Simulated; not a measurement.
Computed results, one entry a study.

**How settings change the result for generalised stacking fault on (110) of a LiCl-LiBr solid solution (56 atoms)**

The cell holds 56 atoms: 28 Li, 10 Br and 18 Cl. Its edges and angles: a = 7.448 Å, b = 5.266 Å, c = 26.333 Å, α = 90.0°, β = 85.9°, γ = 90.0°. It derives from LiCl and LiBr. rock-salt LiCl (a = 5.2663 A), cell with z along [110], 2 x 1 x 7 periods; the third cell vector is tilted by 0.500 of 1/2[1-10] and lengthened by 0.2 A, so the cell holds one fault; displaced by a Gaussian of 0.01 A; 10 of 28 Cl sites given to Br at random (lattice constant by Vegard's rule between LiCl and LiBr). The structure's axis is c.

```yaml
method: Kohn-Sham DFT, PBE, PAW (set soft_2), plane waves (and 2 further levels or steps)
program: unnamed code
settings_of_one_run: cutoff 420 eV, 2×3×1 k-mesh, Gaussian occupations, smearing width 0.025 eV, threads 4, repeats 1×1×1
cost: 5 runs, 1.8 min in all on 4 threads of AMD EPYC 9R45, shared host (the runs of this entry)
notes: At 56 atoms the run with support functions medium takes roughly 2.8 times the time of plane waves (whose run also made extra analyses, so the like-for-like ratio is larger), in 17 SCF cycles against 7. The geometry was built by rule, was displaced at random and isn’t relaxed at this level: its force components are 0.50 eV/Å r.m.s. The host structure and its lattice constant were typed by rule, without a check against the phase diagram.
free_energy_per_atom: -947.9986 eV/atom
density: 2.63 g/cm³
pressure: 1.414 GPa
r_m_s_force_component: 0.5037 eV/Å
spacing_of_highest_filled_and_lowest_empty_level: 5.327 eV
wall_time_of_the_5_dft_runs: 1.8 min
```

Tightening the reference moves its forces by 0.0038 % with a cutoff of 500 eV, within the tolerance. No finished run tests a denser k-mesh on its own, so convergence there is open. Of the other numerical variants, support functions medium (0.026 %) stays within 1 % of the reference; Γ point alone (7.0 %) lies over 1 %. The change to rPW86 exchange with PBE correlation+rVV10 moves the forces by 9.8 meV/Å r.m.s. (1.9 %).

[Logs are printed without paths, hosts, clocks, repeated set-up lines and the standing remarks that a program may print on its own settings, such as how far it seeks lower states.]

[Hosts, paths, dates, database ids (printed as entryN), source tags and the programs' standing remarks are cut or masked in the printed files.]
